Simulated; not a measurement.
Computed results, one entry a study.

## Phonon-limited resistivity of TaZnB in the AlB2 type

The structure is hexagonal, space group P-6m2 (No. 187). Conventional cell: a = 3.513 Å, b = 3.513 Å, c = 3.343 Å, α = 90.00°, β = 90.00°, γ = 120.00°. Ta has 6 B at 2.63 Å and 6 Zn at 2.63 Å nearest. Nearest to B lie 3 Zn at 2.03 Å and 6 Ta at 2.63 Å. Nearest to Zn lie 3 B at 2.03 Å and 6 Ta at 2.63 Å. Farther neighbours are not listed.

```xyz
3
Lattice="3.5128 0.0000 0.0000 -1.7564 3.0421 0.0000 0.0000 0.0000 3.3426" Properties=species:S:1:pos:R:3 pbc="T T T"
Ta    0.0000    0.0000    0.0000
B     0.0000    2.0281    1.6713
Zn    1.7564    1.0140    1.6713
```

| Property | Result |
| --- | --- |
| method | DFT PBEsol, scalar-relativistic, plane waves, PAW; PAW set soft_1 |
| program | unnamed code |
| settings of one run | cutoff 420 eV, 9×9×9 k-mesh, Methfessel-Paxton occupations, smearing width 0.2 eV, 18×18×12 scattering mesh, 3×3×3 q-mesh, PAW set soft 1 |
| cost | 9 runs, 6.1 min in all on 4 threads of AMD EPYC 9R45 (Zen 5), shared host (the runs of this entry) |
| notes | The structure was built from a prototype and need not be the compound’s stable phase. The program’s warnings: phonon interpolation lacks quadrupole term. The resistivity is not converged: the component that moves most changes by 28 % between the two finest meshes at 300 K. No spin–orbit coupling, which matters for Ta. The structure is a hand-built model. In the run quoted no mode is imaginary at the wavevectors of the 3×3×3 mesh; wavevectors off that mesh are interpolated. Only scattering by harmonic phonons counts; impurities, grain boundaries and thermal expansion are left out. The structure was built by hand as an ordered model, and its stability against other phases was not tested. |
| run | PBEsol, q 3×3×3, k 9×9×9, scattering 18×18×12 |
| coupling constant λ | 0.133 |
| log mean phonon energy ħω_log | 16.9 meV |
| states at the Fermi level | 0.172 states/eV/spin/cell |
| resistivity at 300 K | 31.9, 31.9, 31.8 μΩ cm (xx, yy, zz) |
| Drude plasma energy | 2.25, 2.25, 2.12 eV (xx, yy, zz) |
| resistivity times mean free path | 49.9, 49.9, 47.7 × 10⁻¹⁶ Ω m² (xx, yy, zz) |
| change between its two finest scattering meshes | λ 31 %, resistivity at 300 K 28 % |
| time of that run | 3.1 min |

On the last rung that gave a resistivity at the base settings (q 3×3×3, k 9×9×9, scattering 18×18×12), TaZnB in the AlB2 type has λ = 0.13 and a phonon-limited resistivity of 31.9 μΩ cm at 300 K.

[Logs are printed without paths, hosts, clocks, repeated set-up lines and the standing remarks that a program may print on its own settings, such as how far it seeks lower states.]

[Hosts, paths, dates, database ids (printed as entryN), source tags and the programs' standing remarks are cut or masked in the printed files.]
